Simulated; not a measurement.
# Alpha-Al2Se3 ferroelectric layer monolayer in a perpendicular field

Wanted: the out-of-plane response of the alpha-Al2Se3 ferroelectric layer monolayer. A positive field points along +c.

Main program and level: unnamed code; plane-wave DFT, PBE-D3(BJ), built-in PAW (set soft_1); PAW set soft_1.

## Step 1: The starting structure

The cell holds 5 atoms: 3 Se and 2 Al. Its edges and angles: a = 3.790 Å, b = 3.790 Å, c = 44.212 Å, α = 90.0°, β = 90.0°, γ = 120.0°. Vacuum lies along c.

Structure file:

```cif
data_structure
_symmetry_space_group_name_H-M 'P 1'
_symmetry_Int_Tables_number 1
_cell_length_a 3.7900
_cell_length_b 3.7900
_cell_length_c 44.2121
_cell_angle_alpha 90.000
_cell_angle_beta 90.000
_cell_angle_gamma 120.000
_cell_volume 549.98
loop_
_atom_site_label
_atom_site_type_symbol
_atom_site_fract_x
_atom_site_fract_y
_atom_site_fract_z
_atom_site_occupancy
Se1 Se 0.00000 0.00000 0.42522 1
Al2 Al 0.33333 0.66667 0.45395 1
Se3 Se 0.33333 0.66667 0.50846 1
Al4 Al 0.66667 0.33333 0.54650 1
Se5 Se 0.00000 0.00000 0.57478 1
```

## Step 2: Relaxing the slab

The starting cell is a guess, so the in-plane lattice and the atoms are relaxed first, with the slab cut off from its images along the normal.

Input file input.yaml:

```yaml
crystal:
  lattice:
    - [3.79, 0.0, 0.0]
    - [-1.895, 3.2822362803, 0.0]
    - [0.0, 0.0, 44.2121184616]
  atoms:
    - { symbol: Se, position: [0.0, 0.0, 0.4252227818] }
    - { symbol: Al, position: [0.3333333333, 0.6666666667, 0.453947641] }
    - { symbol: Se, position: [0.3333333333, 0.6666666667, 0.5084575826] }
    - { symbol: Al, position: [0.6666666667, 0.3333333333, 0.5465044269] }
    - { symbol: Se, position: [0.0, 0.0, 0.5747772182] }
  periodic: [true, true, false]
kpoints:
  mp_grid: { grid: [12, 12, 1] }
hamiltonian:
  xc: pbe
  dispersion: d3bj
  pseudopotentials: { kind: paw, paw: { folder: soft_1 } }
scf:
  occupations: { method: fermi_dirac, width: 0.05 }
  convergence: { dr2_threshold: 1.0e-09 }
relax:
  f_tol: 0.004
  max_steps: 90
  cell: {}
output:
  write_potential: true
  write_density: true
  volumetric_format: npy
```

Launch:

```bash
$ dft run input.yaml --threads 2 --pin off --max-ram 3072MiB --backend cpu --events-out ev --progress --plain --runs-dir out
```

Numbers of over 12 decimals in the logs are rounded to 6 here.

The program printed:

```text
Warning: relax.cell: scf.convergence.dr2_threshold = 1e-9 eV is looser than the 1.81184051026e-10 eV advised for a relaxation that steers and ends on the stress (1e-10 eV for each atom of the cell: 5, times the square of relax.cell.stress_2d_tol = 0.05 N/m over 16.6 Å (the atoms' height at the walk's start and 5 Å past either face), 3.010e-2 GPa, over a crystal's default 0.05). What an SCF threshold leaves in a stress goes as its square root, and in the free energy as the threshold itself, and one threshold admits the most on a small cell: [figures from the program's tests cut] Set scf.convergence.dr2_threshold to 1.81184051026e-10 eV or tighter. [rest of the remark cut]
Engine: dft, aarch64-unknown-linux-gnu
Pseudopotentials: kind: paw
Pseudopotential: Se, paw, valence charge 16, recommended cutoff 420 eV (normal), soft_1/Se.paw
Pseudopotential: Al, paw, valence charge 3, recommended cutoff 420 eV (normal), soft_1/Al.paw
Functional definition: PBE
  parameter kappa = 0.804
  parameter beta = 0.066725
  exchange = pbe_x(kappa = kappa, mu = beta*pi^2/3)
  correlation = pbe_c(beta = beta)
Crystal: 5 atoms, lattice volume = 549.984 Å³
Basis set: ecut = 420 eV, 10755 PW (Γ), exchange–correlation on 54×54×600 points (8 copies of the dense FFT grid, shifted against one another)
Bands: 33, of which v1, the nominal top of the filled ones, is band 27 counted from 1 (26 counted from 0)
Symmetry: 6 space group operations
Space group: P3m1 (ITA 156), of the structure as read, at distance tolerance 8.2e-5 Å
k-points: 19 of 144 (time reversal used)
Non-local potential: Se, projectors of the file, l = 0: 2, l = 1: 2, l = 2: 3, l = 3: 1
Non-local potential: Al, projectors of the file, l = 0: 2, l = 1: 2, l = 2: 1
PAW form: soft (Blöchl's): semilocal exchange-correlation on the pseudo side does not see the compensation charge
PAW one-centre angular grid: Se, 590 points (default); XC on 64 Gauss nodes
PAW one-centre angular grid: Al, 110 points (default); XC on 64 Gauss nodes
Initial density: superposition of atomic densities (neutral atoms: chi_scale 0, normalization atom)
Initial wavefunctions: pseudopotential atomic-orbital guess
Functional: x = pbe(κ = 0.804, μ = 0.219515), c = pbe(β = 0.066725)
SCF iter   1: F=—  HF=-17488.063173 eV  |F-HF|=—  |Δ(HF+E_count)|=         —  Δρ=1.52e-2  dr2=2.61e0  ethr=3.10e-3  ⟨swp⟩=14.4  Hψ=3940  notcnv=0
preconditioner: auto → Resta (q_TF=auto, 1.853 Å⁻¹)  ε∞=1.6  [insulator: Δε(μ)=2.250 eV  Ē_g=9.673 eV  σ=0.050 eV  W_gap=1.00  n_scr=26 (ndim 8)  ℏωp=7.8 eV  f_vac=0.759  D(μ)=0.00/eV (n_scr^D=0)  ε∞_Penn≈1.6  vacuum switching on, ρ_ref=6.8e-3 e/Å³]
SCF iter   2: F=—  HF=-17487.842616 eV  |F-HF|=—  |Δ(HF+E_count)|=   2.21e-1  Δρ=8.50e-3  dr2=4.46e0  ethr=3.10e-3  ⟨swp⟩=4.6  Hψ=1190  notcnv=0  defer=28
preconditioner: auto → LDOS  [insulator: Δε(μ)=0.328 eV  Ē_g=8.898 eV  σ=0.050 eV  W_gap=0.92  n_scr=26 (ndim 8)  ℏωp=7.8 eV  f_vac=0.761  D(μ)=0.07/eV (n_scr^D=2)  ε∞_Penn≈1.8  β→1.0]
SCF iter   3: F=—  HF=-17487.548559 eV  |F-HF|=—  |Δ(HF+E_count)|=   2.94e-1  Δρ=4.29e-3  dr2=5.83e-1  ethr=3.10e-3  ⟨swp⟩=4.0  Hψ=1146  notcnv=0  defer=9
SCF iter   4: F=—  HF=-17487.489717 eV  |F-HF|=—  |Δ(HF+E_count)|=   5.88e-2  Δρ=1.59e-3  dr2=5.87e-2  ethr=1.08e-3  ⟨swp⟩=3.2  Hψ=1108  notcnv=0  defer=24
SCF iter   5: F=—  HF=-17487.485638 eV  |F-HF|=—  |Δ(HF+E_count)|=   4.08e-3  Δρ=1.01e-3  dr2=4.48e-2  ethr=1.09e-4  ⟨swp⟩=4.7  Hψ=1257  notcnv=0  defer=23
SCF iter   6: F=—  HF=-17487.477642 eV  |F-HF|=—  |Δ(HF+E_count)|=   8.00e-3  Δρ=2.40e-4  dr2=4.43e-4  ethr=8.30e-5  ⟨swp⟩=3.5  Hψ=1042  notcnv=0  defer=21
SCF iter   7: F=—  HF=-17487.477618 eV  |F-HF|=—  |Δ(HF+E_count)|=   2.38e-5  Δρ=1.09e-4  dr2=1.22e-4  ethr=8.20e-7  ⟨swp⟩=3.1  Hψ=1026  notcnv=0  defer=21
SCF iter   8: F=—  HF=-17487.477620 eV  |F-HF|=—  |Δ(HF+E_count)|=   1.73e-6  Δρ=5.83e-5  dr2=1.29e-5  ethr=2.26e-7  ⟨swp⟩=2.7  Hψ=827  notcnv=0  defer=21
SCF iter   9: F=—  HF=-17487.477640 eV  |F-HF|=—  |Δ(HF+E_count)|=   1.94e-5  Δρ=1.89e-5  dr2=1.19e-6  ethr=2.38e-8  ⟨swp⟩=3.0  Hψ=961  notcnv=0  defer=21
SCF iter  10: F=—  HF=-17487.477627 eV  |F-HF|=—  |Δ(HF+E_count)|=   1.21e-5  Δρ=3.81e-6  dr2=9.32e-8  ethr=2.20e-9  ⟨swp⟩=3.0  Hψ=989  notcnv=0  defer=21
SCF iter  11: F=—  HF=-17487.477628 eV  |F-HF|=—  |Δ(HF+E_count)|=   9.54e-8  Δρ=8.87e-7  dr2=8.11e-9  ethr=1.73e-10  ⟨swp⟩=3.0  Hψ=965  notcnv=0  defer=21
SCF iter  12: F=—  HF=-17487.477628 eV  |F-HF|=—  |Δ(HF+E_count)|=   5.15e-9  Δρ=3.66e-7  dr2=4.65e-9  ethr=1.50e-11  ⟨swp⟩=3.0  Hψ=907  notcnv=0  defer=21
SCF iter  13: F=-17487.477628 eV  HF=-17487.477628 eV  |F-HF|=4.73e-11  |Δ(HF+E_count)|=  6.29e-10  Δρ=1.66e-7  dr2=8.16e-10  ethr=1.85e-12  ⟨swp⟩=8.7  Hψ=3929  notcnv=0
SCF 1 converged in 13 iterations: F = -17487.477628 eV  dr2 = 8.16e-10
  greatest PAW one-centre occupation: 1.000 electrons in one spin orbital (limit 2), on the Se atom at site 2 (counted from 0), in its partial waves of l = 2
relax step   1: F+E_penalty+E_count = -17487.47762759 eV  Δ(F+E_penalty+E_count) = +0.000e0 eV  max|allowed force component| = 1.138e0 eV/Å  Δτ_max = 0.0000 Å  P = -3.259 N/m  Ω = 549.984 Å³  fix = [c, alpha, beta]  reactions: c +0.000 N/m  (13 SCF iters, accepted)
Crystal: 5 atoms, lattice volume = 545.061 Å³
Basis set: ecut = 420 eV, 10707 PW (Γ), exchange–correlation on 54×54×600 points (8 copies of the dense FFT grid, shifted against one another)
Initial density: handed on by an earlier stage of this run
Initial wavefunctions: those handed on with the density
iter 1 solved again at ethr=2.66e-4 eV; its pass at ethr=3.10e-3 eV (dr2=1.43e-1 eV) is discarded
SCF iter   1: F=—  HF=-17487.695283 eV  |F-HF|=—  |Δ(HF+E_count)|=         —  Δρ=3.52e-3  dr2=1.46e-1  ethr=2.66e-4  ⟨swp⟩=2.2  Hψ=4167  notcnv=0
preconditioner: auto → Resta (q_TF=auto, 1.856 Å⁻¹)  ε∞=1.7  [insulator: Δε(μ)=1.781 eV  Ē_g=9.529 eV  σ=0.050 eV  W_gap=1.00  n_scr=26 (ndim 8)  ℏωp=7.8 eV  f_vac=0.773  D(μ)=0.00/eV (n_scr^D=0)  ε∞_Penn≈1.7  vacuum switching on, ρ_ref=6.6e-3 e/Å³]
SCF iter   2: F=—  HF=-17487.701451 eV  |F-HF|=—  |Δ(HF+E_count)|=   6.17e-3  Δρ=2.23e-3  dr2=2.94e-1  ethr=2.66e-4  ⟨swp⟩=5.1  Hψ=1773  notcnv=0  defer=23
SCF iter   3: F=—  HF=-17487.677583 eV  |F-HF|=—  |Δ(HF+E_count)|=   2.39e-2  Δρ=1.51e-3  dr2=4.72e-2  ethr=2.66e-4  ⟨swp⟩=4.6  Hψ=1110  notcnv=0  defer=23
SCF iter   4: F=—  HF=-17487.672620 eV  |F-HF|=—  |Δ(HF+E_count)|=   4.96e-3  Δρ=7.72e-4  dr2=4.35e-3  ethr=8.73e-5  ⟨swp⟩=3.0  Hψ=1040  notcnv=0  defer=23
[...]
preconditioner: auto → Resta (q_TF=auto, 1.860 Å⁻¹)  ε∞=1.7  [insulator: Δε(μ)=1.569 eV  Ē_g=9.567 eV  σ=0.050 eV  W_gap=1.00  n_scr=26 (ndim 8)  ℏωp=7.8 eV  f_vac=0.772  D(μ)=0.00/eV (n_scr^D=0)  ε∞_Penn≈1.7  vacuum switching on, ρ_ref=6.6e-3 e/Å³]
SCF iter   2: F=—  HF=-17487.688520 eV  |F-HF|=—  |Δ(HF+E_count)|=   4.36e-4  Δρ=3.15e-4  dr2=4.27e-3  ethr=7.41e-6  ⟨swp⟩=2.8  Hψ=938  notcnv=0
SCF iter   3: F=—  HF=-17487.688330 eV  |F-HF|=—  |Δ(HF+E_count)|=   1.90e-4  Δρ=2.71e-4  dr2=2.75e-3  ethr=7.41e-6  ⟨swp⟩=3.4  Hψ=948  notcnv=0
SCF iter   4: F=—  HF=-17487.688073 eV  |F-HF|=—  |Δ(HF+E_count)|=   2.57e-4  Δρ=1.37e-4  dr2=1.97e-4  ethr=5.10e-6  ⟨swp⟩=2.0  Hψ=783  notcnv=0  defer=1
SCF iter   5: F=—  HF=-17487.688055 eV  |F-HF|=—  |Δ(HF+E_count)|=   1.82e-5  Δρ=4.52e-5  dr2=1.48e-5  ethr=3.65e-7  ⟨swp⟩=2.6  Hψ=918  notcnv=0  defer=1
SCF iter   6: F=—  HF=-17487.688028 eV  |F-HF|=—  |Δ(HF+E_count)|=   2.70e-5  Δρ=1.84e-5  dr2=2.02e-6  ethr=2.75e-8  ⟨swp⟩=2.6  Hψ=880  notcnv=0  defer=2
SCF iter   7: F=—  HF=-17487.688014 eV  |F-HF|=—  |Δ(HF+E_count)|=   1.36e-5  Δρ=4.90e-6  dr2=8.19e-8  ethr=3.75e-9  ⟨swp⟩=2.9  Hψ=975  notcnv=0  defer=2
SCF iter   8: F=—  HF=-17487.688014 eV  |F-HF|=—  |Δ(HF+E_count)|=   7.77e-8  Δρ=1.18e-6  dr2=6.37e-9  ethr=1.52e-10  ⟨swp⟩=3.1  Hψ=1044  notcnv=0  defer=2
SCF iter   9: F=-17487.688014 eV  HF=-17487.688014 eV  |F-HF|=9.28e-10  |Δ(HF+E_count)|=   8.29e-9  Δρ=2.94e-7  dr2=4.33e-10  ethr=1.85e-12  ⟨swp⟩=11.4  Hψ=4160  notcnv=0
SCF 3 converged in 9 iterations: F = -17487.688014 eV  dr2 = 4.33e-10
relax step   3: F+E_penalty+E_count = -17487.68801410 eV  Δ(F+E_penalty+E_count) = -1.572e-2 eV  max|allowed force component| = 1.531e-1 eV/Å  Δτ_max = 0.0257 Å  P = -0.147 N/m  Ω = 538.069 Å³  energy of the carried Pulay correction = +2.136e-4 eV  fix = [c, alpha, beta]  reactions: c -0.000 N/m  (9 SCF iters, accepted)
[...]
relax step   4: F+E_penalty+E_count = -17487.68921801 eV  Δ(F+E_penalty+E_count) = -1.204e-3 eV  max|allowed force component| = 1.550e-2 eV/Å  Δτ_max = 0.0080 Å  P = -0.013 N/m  Ω = 536.347 Å³  energy of the carried Pulay correction = +2.448e-4 eV  fix = [c, alpha, beta]  reactions: c -0.000 N/m  (8 SCF iters, accepted)
[...]
relax step   5: F+E_penalty+E_count = -17487.68926773 eV  Δ(F+E_penalty+E_count) = -4.972e-5 eV  max|allowed force component| = 2.746e-3 eV/Å  Δτ_max = 0.0031 Å  P = -0.009 N/m  Ω = 536.154 Å³  energy of the carried Pulay correction = +2.483e-4 eV  fix = [c, alpha, beta]  reactions: c -0.000 N/m  (7 SCF iters, accepted)
Initial wavefunctions: pseudopotential atomic-orbital guess (no wavefunctions were taken with the density)
iter 1 solved again at ethr=1.05e-6 eV; its pass at ethr=3.10e-3 eV (dr2=5.69e-4 eV) is discarded
SCF iter   1: F=—  HF=-17487.689085 eV  |F-HF|=—  |Δ(HF+E_count)|=         —  Δρ=7.13e-6  dr2=1.05e-7  ethr=1.05e-6  ⟨swp⟩=5.1  Hψ=6122  notcnv=0
eigensolver tolerance schedule: the retry pair's looser diagonalisation over-reported the residual by 5398.08 of it (diagonalisation noise at an unbounded share of the residual, at the tolerance the schedule requests for it); recorded, not acted on — ethr = c·dr2/N_el stays at c = 1.0e-1
preconditioner: auto → Resta (q_TF=auto, 1.861 Å⁻¹)  ε∞=1.7  [insulator: Δε(μ)=1.632 eV  Ē_g=9.584 eV  σ=0.050 eV  W_gap=1.00  n_scr=26 (ndim 8)  ℏωp=7.9 eV  f_vac=0.772  D(μ)=0.00/eV (n_scr^D=0)  ε∞_Penn≈1.7  vacuum switching on, ρ_ref=6.7e-3 e/Å³]
SCF iter   2: F=—  HF=-17487.689030 eV  |F-HF|=—  |Δ(HF+E_count)|=   5.42e-5  Δρ=3.63e-6  dr2=1.47e-7  ethr=1.95e-10  ⟨swp⟩=5.5  Hψ=2085  notcnv=0
SCF iter   3: F=—  HF=-17487.689030 eV  |F-HF|=—  |Δ(HF+E_count)|=   2.98e-8  Δρ=2.50e-6  dr2=2.17e-7  ethr=1.95e-10  ⟨swp⟩=2.2  Hψ=783  notcnv=0
SCF iter   4: F=—  HF=-17487.689030 eV  |F-HF|=—  |Δ(HF+E_count)|=   1.06e-8  Δρ=1.22e-6  dr2=1.87e-8  ethr=1.95e-10  ⟨swp⟩=2.7  Hψ=762  notcnv=0
SCF iter   5: F=-17487.689030 eV  HF=-17487.689030 eV  |F-HF|=8.44e-10  |Δ(HF+E_count)|=   1.59e-9  Δρ=5.19e-7  dr2=5.90e-10  ethr=1.85e-12  ⟨swp⟩=15.4  Hψ=5202  notcnv=0
SCF 6 converged in 5 iterations: F = -17487.689030 eV  dr2 = 5.90e-10
relax step   6: F+E_penalty+E_count = -17487.68903037 eV  Δ(F+E_penalty+E_count) = +2.374e-4 eV  max|allowed force component| = 2.744e-3 eV/Å  Δτ_max = 0.0000 Å  P = -0.010 N/m  Ω = 536.154 Å³  fix = [c, alpha, beta]  reactions: c -0.000 N/m  stress off target by 1.04e-2 N/m on what of the cell is left free  SCF on the basis re-selected at this cell (its energy is not comparable with the rows above)  (5 SCF iters)
basis re-selected at this cell: Δ(F+E_penalty+E_count) = +2.374e-4 eV, ΔP = -0.001 N/m vs the last step (what re-selecting the basis moved, of the pressure what is left beyond the Pulay correction that the steps carried, after the strain that the cell walked since its last selection, with what the two solves' SCF thresholds leave and, on support functions, any second-order correction that the steps lacked; it is no m [...]
SCF converged after 5 iterations
Free energy (F): -17487.689030 eV
Harris-Foulkes:  -17487.689030 eV  (|F-HF|=8.44e-10)
Internal energy: -17487.689030 eV  (E = F + TS)
E sigma→0 (E₀):  -17487.689030 eV
Entropy (-TS):   -0.000000 eV (-0.000 meV/atom)
Fermi energy:    -4.687114 eV
--- Per-component energies (eV) ---
  E_band       = -1837.210784
  E_kinetic    = 380.619387
  E_local      = -185489.088583  (includes V_loc(G=0)·N_el)
  E_nonlocal   = -1044.890976
  E_hartree    = 92609.073278
  E_xc         = -332.225673
  E_vxc        = -331.503848  (∫ρ·V_xc dr)
  E_paw        = -7328.332842  (= ΣΔE_a)
  E_vpaw       = -570.494118  (= ΣTr[D̂ρ^β])
  E_aug_tail   = -0.001110  (compensation charges beyond the density's cutoff)
  E_ewald      = 83718.480070
  E_disp       = -1.322580  (pairwise vdW)
  E_smearing   = -0.000000  (= −TS)
  E_closure    = -0.000000  (closes the sum)
  Σ components = -17487.689030   (vs F -17487.689030, Δ=0.00e0)
--- Forces (eV/Å), atoms counted from 1 ---
  atom   1  Se    -0.00000000    -0.00000000     0.00046512
  atom   2  Al     0.00000000     0.00000000    -0.00274272
  atom   3  Se    -0.00000000    -0.00000000     0.00132353
  atom   4  Al     0.00000000    -0.00000000     0.00144331
  atom   5  Se     0.00000000     0.00000000    -0.00048522
  max |Σ_I F_I| component: 4.01e-6 eV/Å
--- 2D stress c σ (N/m, compression-positive) ---
       -0.010378       0.000000      -0.000000
        0.000000      -0.010378       0.000000
       -0.000000       0.000000      -0.000000
  P = ½ c Tr σ = -0.0104 N/m
--- Band table (eV; the first three rows and the last of 19) ---
  k-point 0: bands = [... 23 lower, -6.0086, -6.0086, -5.5738, -5.5738, -3.6849, -2.3980, -1.5051, -1.2796, ... 2 higher]
  k-point 1: bands = [... 23 lower, -6.3855, -6.2058, -5.9156, -5.5276, -3.2678, -2.0398, -1.5495, -1.0685, ... 2 higher]
  k-point 2: bands = [... 23 lower, -6.7671, -6.5776, -6.3549, -5.5508, -2.8095, -2.0621, -1.5804, -0.8438, ... 2 higher]
  k-point 18: bands = [... 23 lower, -8.3661, -8.1985, -7.5309, -5.9596, -3.4112, -2.3178, -0.7851, -0.7527, ... 2 higher]
  the weakly bound empty levels are not read free of the cell's end (no_gap_told)
--- Relaxed structure (5 steps of the walk, 5 accepted, 1 SCFs on fresh bases) ---
  F+E_penalty+E_count = -17487.68903037 eV   max|allowed force component| = 2.744e-3 eV/Å   (the final SCF, on the basis selected at the relaxed cell)
  cell:  # Å, volume = 536.1537 Å³
    - [3.742042, -3.549603093498795e-18, 0]
    - [-1.871021, 3.240703, 0]
    - [0, 0, 44.2121184616]
  atoms:
    - { symbol: Se, position: [-1.4802973661453342e-17, -3.3306690739077814e-17, 0.429979] }
    - { symbol: Al, position: [0.333333, 0.666667, 0.455806] }
    - { symbol: Se, position: [0.333333, 0.666667, 0.508087] }
    - { symbol: Al, position: [0.666667, 0.333333, 0.543600] }
    - { symbol: Se, position: [-1.4802973661453342e-17, -3.3306690739077814e-17, 0.571438] }
```

Wall time 1.7 min (2 threads of Arm Neoverse V1, shared host); peak memory 0.8 GiB; 3.5 min of CPU time.

Relaxation path:

| step | energy less that of the first step (eV) | largest force component (eV/Å) | volume (Å³) |
| --- | --- | --- | --- |
| 1 | 0.0000 | 1.1385 | 549.98 |
| 2 | -0.1947 | 0.4050 | 545.06 |
| 3 | -0.2104 | 0.1531 | 538.07 |
| 4 | -0.2116 | 0.0155 | 536.35 |
| 5 | -0.2116 | 0.0027 | 536.15 |
| 6* | -0.2114 | 0.0027 | 536.15 |

Relaxation steps marked * repeat the geometry before them on a plane-wave basis chosen anew for their cell, so energy and pressure can jump there.

The run keeps the 6 symmetry operations that it works with, so distortions that break them were not tested.

```csv
cell as run,before,after,change
a (Å),3.790,3.742,-1.3 %
b (Å),3.790,3.742,-1.3 %
```

The atoms that moved most (Å, along periodic axes as changes of fractional coordinates times the final cell, across vacuum about the mean position):

```csv
atom,dx,dy,dz,length
Se1,0.000,0.000,0.210,0.210
Se5,0.000,0.000,-0.148,0.148
Al4,0.000,0.000,-0.128,0.128
Al2,0.000,0.000,0.082,0.082
Se3,0.000,0.000,-0.016,0.016
```

The relaxed structure:

```xyz
5
Lattice="3.7420 0.0000 0.0000 -1.8710 3.2407 0.0000 0.0000 0.0000 44.2121" Properties=species:S:1:pos:R:3
Se    0.0000    0.0000   19.0103
Al    0.0000    2.1605   20.1521
Se    0.0000    2.1605   22.4636
Al    1.8710    1.0802   24.0337
Se    0.0000    0.0000   25.2645
```

The lattice constant a goes from 3.790 to 3.742 Å.

(Continued in part 2 of 2.)

[Logs are printed without paths, hosts, clocks, repeated set-up lines and the standing remarks that a program may print on its own settings, such as how far it seeks lower states.]

[Hosts, paths, dates, database ids (printed as entryN), source tags and the programs' standing remarks are cut or masked in the printed files.]

[Maps of the electrostatic potential energy from the program leave out the sawtooth potential of an applied field or a dipole correction, so their vacuum need not be flat; planar profiles and work functions include it.]
